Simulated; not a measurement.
**Simulated STM of Ta(110)-(2x1)-Si surface alloy**

What would an STM show on Ta(110)-(2x1)-Si surface alloy at several biases?

Calculated with an electronic-structure code; plane-wave DFT, PBE, built-in PAW, in the first sound run; inputs show where later runs differ.

## (1) The structure

The cell holds 8 atoms: 7 Ta and 1 Si. Cell: a = 5.733 Å, b = 2.867 Å, c = 24.322 Å, α = 90.0°, β = 90.0°, γ = 70.5°. Vacuum lies along c.

Coordinates:

```cif
data_structure
_symmetry_space_group_name_H-M 'P 1'
_symmetry_Int_Tables_number 1
_cell_length_a 5.7331
_cell_length_b 2.8665
_cell_length_c 24.3216
_cell_angle_alpha 90.000
_cell_angle_beta 90.000
_cell_angle_gamma 70.529
_cell_volume 376.84
loop_
_atom_site_label
_atom_site_type_symbol
_atom_site_fract_x
_atom_site_fract_y
_atom_site_fract_z
_atom_site_occupancy
Ta1 Ta 0.00000 0.00000 0.34948 1
Ta2 Ta 0.50000 0.00000 0.34948 1
Ta3 Ta 0.25000 0.50000 0.44572 1
Ta4 Ta 0.75000 0.50000 0.44572 1
Ta5 Ta 0.00000 0.00000 0.54195 1
Ta6 Ta 0.50000 0.00000 0.54195 1
Ta7 Ta 0.25000 0.50000 0.63818 1
Si8 Si 0.75000 0.50000 0.65052 1
```

## (2) Relaxing the slab

The structure is relaxed first, because levels and dipoles at a surface follow the positions of the outer atoms.

The input, input.yaml:

```yaml
crystal:
  lattice:
    - [5.7330881731, 0.0, 0.0]
    - [0.9555146955, 2.7026036829, 0.0]
    - [0.0, 0.0, 24.3215703372]
  atoms:
    - { symbol: Ta, position: [0.0, 0.0, 0.3494840128] }
    - { symbol: Ta, position: [0.5, 0.0, 0.3494840128] }
    - { symbol: Ta, position: [0.25, 0.5, 0.4457164277] }
    - { symbol: Ta, position: [0.75, 0.5, 0.4457164277] }
    - { symbol: Ta, position: [0.0, 0.0, 0.5419488425] }
    - { symbol: Ta, position: [0.5, 0.0, 0.5419488425] }
    - { symbol: Ta, position: [0.25, 0.5, 0.6381812573] }
    - { symbol: Si, position: [0.75, 0.5, 0.6505159872] }
kpoints:
  mp_grid: { grid: [5, 10, 1] }
hamiltonian:
  xc: pbe
scf:
  occupations: { method: fermi_dirac, width: 0.1 }
  convergence: { dr2_threshold: 1.0e-08 }
efield:
  axis: 3
  dipole_correction: true
  ramp_position: 0.97
  ramp_width: 0.06
relax:
  f_tol: 0.015
  max_steps: 90
  constraints: [{ sites: [0, 1, 2, 3] }]
output:
  write_potential: true
  write_density: true
  volumetric_format: npy
```

The run is started by

```sh
> dft run input.yaml --threads 4 --pin off --max-ram 6144MiB --backend cpu --events-out ev --progress --plain --runs-dir out
```

Numbers of over 12 decimals in the logs are rounded to 6 here.

What it wrote:

```text
Engine: dft, aarch64-unknown-linux-gnu
Pseudopotentials: kind: paw
Pseudopotential: Ta, paw, valence charge 13, recommended cutoff 420 eV (normal), Ta.paw
Pseudopotential: Si, paw, valence charge 4, recommended cutoff 420 eV (normal), Si.paw
Functional definition: PBE
  parameter kappa = 0.804
  parameter beta = 0.066725
  exchange = pbe_x(kappa = kappa, mu = beta*pi^2/3)
  correlation = pbe_c(beta = beta)
Crystal: 8 atoms, lattice volume = 376.845 Å³
Basis set: ecut = 420 eV, 7369 PW (Γ), exchange–correlation on 80×40×360 points (8 copies of the dense FFT grid, shifted against one another)
Bands: 57, of which v1, the nominal top of the filled ones, is band 48 counted from 1 (47 counted from 0)
Symmetry: 2 space group operations
Space group: P2 (ITA 3), of the structure as read, at distance tolerance 7.2e-5 Å
k-points: 26 of 50
Non-local potential: Ta, projectors of the file, l = 0: 3, l = 1: 2, l = 2: 2, l = 3: 1
Non-local potential: Si, projectors of the file, l = 0: 2, l = 1: 2, l = 2: 2
PAW form: soft (Blöchl's): semilocal exchange-correlation on the pseudo side does not see the compensation charge
PAW one-centre angular grid: Ta, 590 points (default); XC on 64 Gauss nodes
PAW one-centre angular grid: Si, 110 points (default); XC on 64 Gauss nodes
Initial density: superposition of atomic densities (neutral atoms: chi_scale 0, normalization atom), corrected by the library's trained network
Initial wavefunctions: pseudopotential atomic-orbital guess
Functional: x = pbe(κ = 0.804, μ = 0.219515), c = pbe(β = 0.066725)
SCF iter   1: F=—  HF=-70157.616121 eV  |F-HF|=—  |Δ(HF+E_count)|=         —  Δρ=4.01e-3  dr2=9.88e-1  ethr=1.77e-3  p=-0.010 e·Å  D=-4.74e-3 V/Å  ΔV_dip=0.12 eV  dr2_dipole=2.09e-1  V_vac-E_F(+/−)=4.97/4.86 eV  ⟨swp⟩=10.4  Hψ=7491  notcnv=0
efield: sawtooth ramp at fractional position 0.9700 (set: `efield.ramp_position`, or a place that a band, a saddle search or an elastic batch's reference lends), width 0.0600; the density the first Hamiltonian is built on has a dipole p = -0.010 e·Å; the dipole correction subtracts the counter field D = -4.74e-3 V/Å, which shifts the + side's vacuum level by +0.12 eV against the − side's; the planar-averaged density in the ramp window peaks in size at 2.6e-5 e/Å³
preconditioner: auto → LDOS  [metal: Δε(μ)=0.013 eV  Ē_g=3.822 eV  σ=0.100 eV  W_gap=0.03  n_scr=46 (ndim 8)  ℏωp=11.9 eV  f_vac=0.531  D(μ)=9.48/eV (n_scr^D=42)  β→1.0]
SCF iter   2: F=—  HF=-70157.572478 eV  |F-HF|=—  |Δ(HF+E_count)|=   4.36e-2  Δρ=1.60e-3  dr2=3.21e-2  ethr=1.04e-3  p=0.047 e·Å  D=2.24e-2 V/Å  ΔV_dip=-0.55 eV  dr2_dipole=2.35e-3  V_vac-E_F(+/−)=4.21/4.76 eV  ⟨swp⟩=3.4  Hψ=2086  notcnv=0
SCF iter   3: F=—  HF=-70157.573889 eV  |F-HF|=—  |Δ(HF+E_count)|=   1.41e-3  Δρ=4.77e-4  dr2=3.21e-3  ethr=3.38e-5  p=0.042 e·Å  D=2.02e-2 V/Å  ΔV_dip=-0.49 eV  dr2_dipole=3.78e-4  V_vac-E_F(+/−)=4.29/4.78 eV  ⟨swp⟩=2.0  Hψ=2609  notcnv=0
SCF iter   4: F=—  HF=-70157.573677 eV  |F-HF|=—  |Δ(HF+E_count)|=   2.12e-4  Δρ=1.50e-4  dr2=2.03e-4  ethr=3.38e-6  p=0.045 e·Å  D=2.15e-2 V/Å  ΔV_dip=-0.52 eV  dr2_dipole=1.56e-5  V_vac-E_F(+/−)=4.26/4.78 eV  ⟨swp⟩=2.3  Hψ=2582  notcnv=0
SCF iter   5: F=—  HF=-70157.573681 eV  |F-HF|=—  |Δ(HF+E_count)|=   3.90e-6  Δρ=5.07e-5  dr2=2.16e-5  ethr=2.14e-7  p=0.045 e·Å  D=2.17e-2 V/Å  ΔV_dip=-0.53 eV  dr2_dipole=2.73e-8  V_vac-E_F(+/−)=4.25/4.78 eV  ⟨swp⟩=2.9  Hψ=2831  notcnv=0
SCF iter   6: F=—  HF=-70157.573678 eV  |F-HF|=—  |Δ(HF+E_count)|=   2.72e-6  Δρ=1.81e-5  dr2=3.04e-6  ethr=2.27e-8  p=0.045 e·Å  D=2.18e-2 V/Å  ΔV_dip=-0.53 eV  dr2_dipole=1.99e-9  V_vac-E_F(+/−)=4.25/4.78 eV  ⟨swp⟩=2.6  Hψ=2701  notcnv=0
SCF iter   7: F=—  HF=-70157.573700 eV  |F-HF|=—  |Δ(HF+E_count)|=   2.16e-5  Δρ=4.14e-6  dr2=1.80e-7  ethr=3.20e-9  p=0.046 e·Å  D=2.19e-2 V/Å  ΔV_dip=-0.53 eV  dr2_dipole=5.53e-9  V_vac-E_F(+/−)=4.25/4.78 eV  ⟨swp⟩=2.0  Hψ=2285  notcnv=0
SCF iter   8: F=—  HF=-70157.573700 eV  |F-HF|=—  |Δ(HF+E_count)|=   1.96e-7  Δρ=1.48e-6  dr2=2.08e-8  ethr=1.89e-10  p=0.046 e·Å  D=2.20e-2 V/Å  ΔV_dip=-0.53 eV  dr2_dipole=4.26e-11  V_vac-E_F(+/−)=4.25/4.78 eV  ⟨swp⟩=2.4  Hψ=2287  notcnv=0
SCF iter   9: F=-70157.573700 eV  HF=-70157.573700 eV  |F-HF|=2.78e-9  |Δ(HF+E_count)|=   3.47e-8  Δρ=4.61e-7  dr2=2.26e-9  ethr=1.05e-11  p=0.046 e·Å  D=2.20e-2 V/Å  ΔV_dip=-0.53 eV  dr2_dipole=2.34e-10  V_vac-E_F(+/−)=4.25/4.78 eV  ⟨swp⟩=11.2  Hψ=11011  notcnv=0
SCF 1 converged in 9 iterations: F = -70157.573700 eV  dr2 = 2.26e-9
  greatest PAW one-centre occupation: 0.999 electrons in one spin orbital (limit 2), on the Ta atom at site 1 (counted from 0), in its partial waves of l = 0
relax step   1: F+E_penalty+E_count = -70157.57369997 eV  Δ(F+E_penalty+E_count) = +0.000e0 eV  max|allowed force component| = 1.315e0 eV/Å  Δτ_max = 0.0000 Å  (9 SCF iters, accepted)
Initial density: handed on by an earlier stage of this run
Initial wavefunctions: those handed on with the density
iter 1 solved again at ethr=1.57e-3 eV; its pass at ethr=3.10e-3 eV (dr2=1.49e0 eV) is discarded
SCF iter   1: F=—  HF=-70157.953346 eV  |F-HF|=—  |Δ(HF+E_count)|=         —  Δρ=6.39e-3  dr2=1.72e0  ethr=1.57e-3  p=0.046 e·Å  D=2.20e-2 V/Å  ΔV_dip=-0.53 eV  dr2_dipole=3.70e-1  V_vac-E_F(+/−)=4.27/4.81 eV  ⟨swp⟩=1.2  Hψ=4910  notcnv=0
efield: sawtooth ramp at fractional position 0.9700 (set: `efield.ramp_position`, or a place that a band, a saddle search or an elastic batch's reference lends), width 0.0600; the density the first Hamiltonian is built on has a dipole p = 0.046 e·Å; the dipole correction subtracts the counter field D = 2.20e-2 V/Å, which shifts the + side's vacuum level by -0.53 eV against the − side's; the planar-averaged density in the ramp window peaks in size at 7.4e-6 e/Å³
preconditioner: auto → LDOS  [metal: Δε(μ)=0.018 eV  Ē_g=3.848 eV  σ=0.100 eV  W_gap=0.05  n_scr=46 (ndim 8)  ℏωp=11.9 eV  f_vac=0.537  D(μ)=9.92/eV (n_scr^D=46)  β→1.0]
SCF iter   2: F=—  HF=-70157.879092 eV  |F-HF|=—  |Δ(HF+E_count)|=   7.43e-2  Δρ=3.55e-3  dr2=1.30e-1  ethr=1.57e-3  p=0.051 e·Å  D=2.46e-2 V/Å  ΔV_dip=-0.60 eV  dr2_dipole=6.06e-3  V_vac-E_F(+/−)=4.18/4.78 eV  ⟨swp⟩=3.3  Hψ=2305  notcnv=0
SCF iter   3: F=—  HF=-70157.866675 eV  |F-HF|=—  |Δ(HF+E_count)|=   1.24e-2  Δρ=1.62e-3  dr2=4.54e-2  ethr=1.36e-4  p=0.041 e·Å  D=1.98e-2 V/Å  ΔV_dip=-0.48 eV  dr2_dipole=9.03e-4  V_vac-E_F(+/−)=4.29/4.77 eV  ⟨swp⟩=3.0  Hψ=3250  notcnv=0
[...]
SCF iter   4: F=—  HF=-70157.994348 eV  |F-HF|=—  |Δ(HF+E_count)|=   6.02e-4  Δρ=1.29e-4  dr2=3.23e-4  ethr=4.56e-6  p=0.048 e·Å  D=2.32e-2 V/Å  ΔV_dip=-0.57 eV  dr2_dipole=2.68e-6  V_vac-E_F(+/−)=4.20/4.77 eV  ⟨swp⟩=2.2  Hψ=2027  notcnv=0
SCF iter   5: F=—  HF=-70157.994338 eV  |F-HF|=—  |Δ(HF+E_count)|=   1.05e-5  Δρ=3.57e-5  dr2=1.06e-5  ethr=3.40e-7  p=0.048 e·Å  D=2.33e-2 V/Å  ΔV_dip=-0.57 eV  dr2_dipole=5.58e-7  V_vac-E_F(+/−)=4.20/4.76 eV  ⟨swp⟩=2.0  Hψ=2096  notcnv=0
SCF iter   6: F=—  HF=-70157.994325 eV  |F-HF|=—  |Δ(HF+E_count)|=   1.30e-5  Δρ=9.50e-6  dr2=5.99e-7  ethr=1.11e-8  p=0.048 e·Å  D=2.33e-2 V/Å  ΔV_dip=-0.57 eV  dr2_dipole=1.70e-8  V_vac-E_F(+/−)=4.20/4.77 eV  ⟨swp⟩=2.5  Hψ=2571  notcnv=0
SCF iter   7: F=—  HF=-70157.994345 eV  |F-HF|=—  |Δ(HF+E_count)|=   2.03e-5  Δρ=3.45e-6  dr2=1.16e-7  ethr=6.31e-10  p=0.048 e·Å  D=2.32e-2 V/Å  ΔV_dip=-0.57 eV  dr2_dipole=1.04e-8  V_vac-E_F(+/−)=4.20/4.77 eV  ⟨swp⟩=3.0  Hψ=2905  notcnv=0
SCF iter   8: F=-70157.994345 eV  HF=-70157.994345 eV  |F-HF|=1.40e-8  |Δ(HF+E_count)|=   9.89e-8  Δρ=1.08e-6  dr2=9.61e-9  ethr=1.05e-11  p=0.048 e·Å  D=2.32e-2 V/Å  ΔV_dip=-0.57 eV  dr2_dipole=4.10e-10  V_vac-E_F(+/−)=4.20/4.77 eV  ⟨swp⟩=9.8  Hψ=12244  notcnv=0
SCF 3 converged in 8 iterations: F = -70157.994345 eV  dr2 = 9.61e-9
relax step   3: F+E_penalty+E_count = -70157.99434531 eV  Δ(F+E_penalty+E_count) = -1.355e-1 eV  max|allowed force component| = 3.481e-1 eV/Å  Δτ_max = 0.1977 Å  (8 SCF iters, accepted)
[...]
relax step   4: F+E_penalty+E_count = -70158.02505382 eV  Δ(F+E_penalty+E_count) = -3.071e-2 eV  max|allowed force component| = 1.508e-1 eV/Å  Δτ_max = 0.1949 Å  (9 SCF iters, accepted)
SCF iter   1: F=—  HF=-70158.036828 eV  |F-HF|=—  |Δ(HF+E_count)|=         —  Δρ=2.25e-3  dr2=1.78e-1  ethr=1.45e-3  p=0.053 e·Å  D=2.57e-2 V/Å  ΔV_dip=-0.62 eV  dr2_dipole=2.25e-2  V_vac-E_F(+/−)=4.16/4.78 eV  ⟨swp⟩=3.5  Hψ=2431  notcnv=0
efield: sawtooth ramp at fractional position 0.9700 (set: `efield.ramp_position`, or a place that a band, a saddle search or an elastic batch's reference lends), width 0.0600; the density the first Hamiltonian is built on has a dipole p = 0.053 e·Å; the dipole correction subtracts the counter field D = 2.57e-2 V/Å, which shifts the + side's vacuum level by -0.62 eV against the − side's; the planar-averaged density in the ramp window peaks in size at 6.2e-6 e/Å³
preconditioner: auto → LDOS  [metal: Δε(μ)=0.005 eV  Ē_g=3.900 eV  σ=0.100 eV  W_gap=0.01  n_scr=46 (ndim 8)  ℏωp=11.9 eV  f_vac=0.543  D(μ)=8.88/eV (n_scr^D=40)  β→1.0]
SCF iter   2: F=—  HF=-70158.031699 eV  |F-HF|=—  |Δ(HF+E_count)|=   5.13e-3  Δρ=5.91e-4  dr2=4.96e-3  ethr=1.87e-4  p=0.050 e·Å  D=2.39e-2 V/Å  ΔV_dip=-0.58 eV  dr2_dipole=3.57e-4  V_vac-E_F(+/−)=4.21/4.79 eV  ⟨swp⟩=1.4  Hψ=1737  notcnv=0
SCF iter   3: F=—  HF=-70158.031271 eV  |F-HF|=—  |Δ(HF+E_count)|=   4.28e-4  Δρ=2.58e-4  dr2=1.36e-3  ethr=5.23e-6  p=0.052 e·Å  D=2.50e-2 V/Å  ΔV_dip=-0.61 eV  dr2_dipole=1.55e-4  V_vac-E_F(+/−)=4.18/4.78 eV  ⟨swp⟩=3.3  Hψ=3079  notcnv=0
SCF iter   4: F=—  HF=-70158.031202 eV  |F-HF|=—  |Δ(HF+E_count)|=   6.91e-5  Δρ=7.55e-5  dr2=1.21e-4  ethr=1.43e-6  p=0.052 e·Å  D=2.48e-2 V/Å  ΔV_dip=-0.60 eV  dr2_dipole=8.36e-7  V_vac-E_F(+/−)=4.18/4.78 eV  ⟨swp⟩=2.5  Hψ=2434  notcnv=0
SCF iter   5: F=—  HF=-70158.031196 eV  |F-HF|=—  |Δ(HF+E_count)|=   6.55e-6  Δρ=2.18e-5  dr2=7.94e-6  ethr=1.27e-7  p=0.052 e·Å  D=2.50e-2 V/Å  ΔV_dip=-0.61 eV  dr2_dipole=7.77e-7  V_vac-E_F(+/−)=4.17/4.78 eV  ⟨swp⟩=1.8  Hψ=1607  notcnv=0
SCF iter   6: F=—  HF=-70158.031216 eV  |F-HF|=—  |Δ(HF+E_count)|=   1.98e-5  Δρ=5.87e-6  dr2=4.22e-7  ethr=8.36e-9  p=0.052 e·Å  D=2.50e-2 V/Å  ΔV_dip=-0.61 eV  dr2_dipole=4.63e-8  V_vac-E_F(+/−)=4.17/4.78 eV  ⟨swp⟩=2.2  Hψ=2130  notcnv=0
SCF iter   7: F=—  HF=-70158.031216 eV  |F-HF|=—  |Δ(HF+E_count)|=   1.45e-7  Δρ=1.51e-6  dr2=2.62e-8  ethr=4.44e-10  p=0.052 e·Å  D=2.51e-2 V/Å  ΔV_dip=-0.61 eV  dr2_dipole=1.84e-11  V_vac-E_F(+/−)=4.17/4.78 eV  ⟨swp⟩=2.4  Hψ=2629  notcnv=0
SCF iter   8: F=-70158.031216 eV  HF=-70158.031216 eV  |F-HF|=5.05e-9  |Δ(HF+E_count)|=   3.21e-8  Δρ=4.63e-7  dr2=2.24e-9  ethr=1.05e-11  p=0.052 e·Å  D=2.51e-2 V/Å  ΔV_dip=-0.61 eV  dr2_dipole=4.89e-11  V_vac-E_F(+/−)=4.17/4.78 eV  ⟨swp⟩=11.3  Hψ=11370  notcnv=0
SCF 5 converged in 8 iterations: F = -70158.031216 eV  dr2 = 2.24e-9
relax step   5: F+E_penalty+E_count = -70158.03121575 eV  Δ(F+E_penalty+E_count) = -6.162e-3 eV  max|allowed force component| = 1.415e-2 eV/Å  Δτ_max = 0.0458 Å  (8 SCF iters, accepted)
NSCF: frozen V_eff on 26 k-points
the band table was solved once a step of the walk had ended and its energy, with any forces and stress, was formed, with the checks that follow a solve (7350 applications of the Hamiltonian). They found nothing against the state; the energy, forces and stress were not computed again (output.eigenvalues in the input reference)
SCF converged after 8 iterations
Free energy (F): -70158.031216 eV
Harris-Foulkes:  -70158.031216 eV  (|F-HF|=5.05e-9)
Internal energy: -70157.737974 eV  (E = F + TS)
E sigma→0 (E₀):  -70157.884595 eV
Entropy (-TS):   -0.293242 eV (-36.655 meV/atom)
Fermi energy:    4.009089 eV
Dipole field:    D = 0.025069 V/Å  (p = 0.052208 e·Å, saw-weighted, corrected)
Work function:   Φ+ = 4.1716 eV   Φ− = 4.7813 eV
Levels:          The Fermi level and band energies are counted from a zero that moves with the ramp; work functions are not
--- Per-component energies (eV) ---
  E_band       = -2076.205643
  E_kinetic    = 2590.107911
  E_local      = -93207.988565  (includes V_loc(G=0)·N_el)
  E_nonlocal   = 128.845800
  E_hartree    = 45334.506220
  E_xc         = -1577.636533
  E_vxc        = -1466.021001  (∫ρ·V_xc dr)
  E_paw        = -59287.758325  (= ΣΔE_a)
  E_vpaw       = -791.369663  (= ΣTr[D̂ρ^β])
  E_aug_tail   = 0.000993  (compensation charges beyond the density's cutoff)
  E_efield     = 0.000654  (sawtooth field / dipole correction)
  E_vefield    = 1.214626  (∫n·V_field dr)
  E_ewald      = 35862.183871
  E_smearing   = -0.293242  (= −TS)
  E_closure    = 0.000000  (closes the sum)
  Σ components = -70158.031216   (vs F -70158.031216, Δ=0.00e0)
--- Forces (eV/Å), atoms counted from 1 ---
  atom   1  Ta     0.02460536    -0.11936970     0.46287268
  atom   2  Ta    -0.02460536     0.11936970     0.46287268
  atom   3  Ta     0.00000000     0.00000000    -0.70824846
  atom   4  Ta     0.00000000     0.00000000    -0.23946694
  atom   5  Ta     0.00479014     0.00021040     0.00259778
  atom   6  Ta    -0.00479014    -0.00021040     0.00259778
  atom   7  Ta     0.00000000     0.00000000     0.00262935
  atom   8  Si     0.00000000     0.00000000     0.01414735
  max |Σ_I F_I| component: 2.23e-6 eV/Å
--- Band table (eV; the first three rows and the last of 26) ---
  k-point 0: bands = [... 44 lower, 3.6250, 3.8787, 4.1754, 4.1868, 4.3574, 4.7045, 5.0216, 5.3145, ... 5 higher]
  k-point 1: bands = [... 44 lower, 3.6098, 3.7009, 3.8591, 4.1334, 4.3503, 4.4852, 4.6168, 4.9800, ... 5 higher]
  k-point 2: bands = [... 44 lower, 3.4657, 3.5925, 3.7230, 3.7725, 3.8079, 4.0276, 4.4771, 4.9267, ... 5 higher]
  k-point 25: bands = [... 44 lower, 3.3189, 3.4929, 3.5417, 3.6330, 3.7877, 3.8587, 4.7895, 5.4959, ... 5 higher]
--- Relaxed structure (5 steps of the walk, 5 accepted, 0 SCFs on fresh bases) ---
  F+E_penalty+E_count = -70158.03121575 eV   max|allowed force component| = 1.415e-2 eV/Å
  atoms:
    - { symbol: Ta, position: [0.0, 0.0, 0.349484] }
    - { symbol: Ta, position: [0.5, 0.0, 0.349484] }
    - { symbol: Ta, position: [0.25, 0.5, 0.4457164277] }
    - { symbol: Ta, position: [0.75, 0.5, 0.4457164277] }
    - { symbol: Ta, position: [0.0028351, -0.013207, 0.541708] }
    - { symbol: Ta, position: [0.497165, 0.013207, 0.541708] }
    - { symbol: Ta, position: [0.25, 0.5, 0.633650] }
    - { symbol: Si, position: [0.75, 0.5, 0.628243] }
```

It took 78 s on 4 threads of Arm Neoverse V1, shared host; peak memory 0.94 GiB; 5.1 min of CPU time.

Relaxation path:

| step | energy less that of the first step (eV) | largest force component (eV/Å) |
| --- | --- | --- |
| 1 | 0.0000 | 1.3149 |
| 2 | -0.2851 | 0.8488 |
| 3 | -0.4206 | 0.3481 |
| 4 | -0.4514 | 0.1508 |
| 5 | -0.4575 | 0.0141 |

Forces are held to the 2 operations that the run works with; a distortion that breaks them can't arise in this run.

The atoms that moved most (Å):

| atom | dx | dy | dz | length |
| --- | --- | --- | --- | --- |
| Si8 | 0.000 | 0.000 | -0.542 | 0.542 |
| Ta7 | 0.000 | 0.000 | -0.110 | 0.110 |
| Ta5 | 0.004 | -0.036 | -0.006 | 0.036 |
| Ta6 | -0.004 | 0.036 | -0.006 | 0.036 |

Final coordinates:

```cif
data_structure
_symmetry_space_group_name_H-M 'P 1'
_symmetry_Int_Tables_number 1
_cell_length_a 5.7331
_cell_length_b 2.8665
_cell_length_c 24.3216
_cell_angle_alpha 90.000
_cell_angle_beta 90.000
_cell_angle_gamma 70.529
_cell_volume 376.84
loop_
_atom_site_label
_atom_site_type_symbol
_atom_site_fract_x
_atom_site_fract_y
_atom_site_fract_z
_atom_site_occupancy
Ta1 Ta 0.00000 0.00000 0.34948 1
Ta2 Ta 0.50000 0.00000 0.34948 1
Ta3 Ta 0.25000 0.50000 0.44572 1
Ta4 Ta 0.75000 0.50000 0.44572 1
Ta5 Ta 0.00284 0.98679 0.54171 1
Ta6 Ta 0.49716 0.01321 0.54171 1
Ta7 Ta 0.25000 0.50000 0.63365 1
Si8 Si 0.75000 0.50000 0.62824 1
```

Numbers from this step:

- energy at zero smearing: -70157.8846 eV
- work function, upper face: 4.172 eV
- work function, lower face: 4.781 eV
- dipole along the normal: 0.05221 e·Å
- step between the vacuum levels: -0.6097 eV

The relaxation took 5 steps and lowered the energy by 0.46 eV; the largest force on the free atoms ends at 0.014 eV/Å.

The work function of the upper face is 4.17 eV.

(Continued in part 2 of 4.)

[Logs are printed without paths, hosts, clocks, repeated set-up lines and the standing remarks that a program may print on its own settings, such as how far it seeks lower states.]

[Hosts, paths, dates, database ids (printed as entryN), source tags and the programs' standing remarks are cut or masked in the printed files.]
